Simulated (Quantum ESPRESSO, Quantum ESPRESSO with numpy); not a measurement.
## Al3Ga5N8 (alloy, x = 0.625, one random ordering in a cell of 16 atoms, cell built by hand): Seebeck coefficient, 300 K against p-type doping, fitted and tested on a withheld row

The structure was built from a prototype and need not be the compound's stable phase.

System: Al3Ga5N8 (alloy, x = 0.625, one random ordering in a cell of 16 atoms, cell built by hand), 5 Ga, 3 Al and 8 N in the cell, space group I-4m2. Cell as run: a = 6.294, b = 6.294, c = 6.294 Å, angles 119.9, 119.9, 90.1°, 16 atoms.

Method: DFT PBEsol, scalar-relativistic, plane waves, GBRV ultrasoft pseudopotentials (Quantum ESPRESSO 7.5). Settings shared by all rows: cutoff 45 Ry. Semilocal functionals usually give gaps that are too small, and light masses that are too light along with them. Spin–orbit coupling is left out, which can shift and split bands of the heavier elements.

Mean of the diagonal.

Results; the value marked ? is withheld:

| p-type doping (cm⁻³) | Seebeck coefficient, 300 K (μV/K) |
| --- | --- |
| 1.000e17 | ? |
| 1.000e18 | 661.0 |
| 3.000e18 | 566.4 |
| 1.000e19 | 463.2 |
| 3.000e19 | 370.0 |
| 1.000e20 | 271.0 |
| 3.000e20 | 187.9 |
| 1.000e21 | 111.6 |

Choose a law, fit it, and give the withheld Seebeck coefficient, 300 K (p-type doping = 1.000e17 cm⁻³).

**Law.** For a non-degenerate semiconductor the Seebeck coefficient moves by (k/e) ln 10 = 198 μV/K for each decade of carriers, a straight line in log10 n. Only rows with |S| over 200 μV/K (a picked bound, near the onset of degeneracy) and past any maximum of |S| are used. In symbols, S = c0 + c1 log10 n, with Seebeck coefficient, 300 K in μV/K.

**Fit.** Least squares on 5 rows: the means are 18.9908 for log10 n and 466.32 for the value; the sums about the means are Sxx = 2.50063 and Sxy = -488.286. So c1 = Sxy/Sxx = -195.265 and c0 = 466.32 − c1 × 18.9908 = 4174.56.

| p-type doping (cm⁻³) | log10 n | computed | fit | computed − fit |
| --- | --- | --- | --- | --- |
| 1.000e18 | 18 | 661.0 | 659.79 | 1.21 |
| 3.000e18 | 18.477 | 566.4 | 566.65 | -0.25 |
| 1.000e19 | 19 | 463.2 | 464.53 | -1.33 |
| 3.000e19 | 19.477 | 370.0 | 371.38 | -1.38 |
| 1.000e20 | 20 | 271.0 | 269.26 | 1.74 |

The slope is -195 μV/K a decade, 98 % of the non-degenerate 198.

**Prediction.** At p-type doping = 1.000e17 cm⁻³, log10 n = 17, so the law predicts 855.06 μV/K. The computed value is 859.3 μV/K, 4.24 above the prediction (0.5 % of it). The row lies beyond the fitted rows, so this is an extrapolation. The miss is 3.3 times the rms residual of the fit, 1.28.

Wall times in the study that this comes from, which may hold more runs than are used here (Quantum ESPRESSO's pw.x, PBEsol, Al3Ga5N8, 16 atoms, cutoff 45 Ry), all on 4 MPI ranks of Arm Neoverse V2, shared host:

| run | k-mesh | dense mesh | runs | wall time |
| --- | --- | --- | --- | --- |
| SCF | 4×4×4 | – | 1 | 73 s |
| cell relaxation | 6×6×6 | – | 1 | 25 min |
| SCF | 6×6×6 | – | 1 | 2.9 min |
| states at fixed density | 10×10×10 | 10×10×10 | 1 | 6.2 min |
| bands at fixed density | – | – | 2 | 4.4 to 5.3 min each |

Each time is that of one step. Some steps read the files of earlier runs, which need not all be listed here.

[Hosts, paths, dates, database ids (printed as entryN), source tags and the programs' standing remarks are cut or masked in the printed files.]
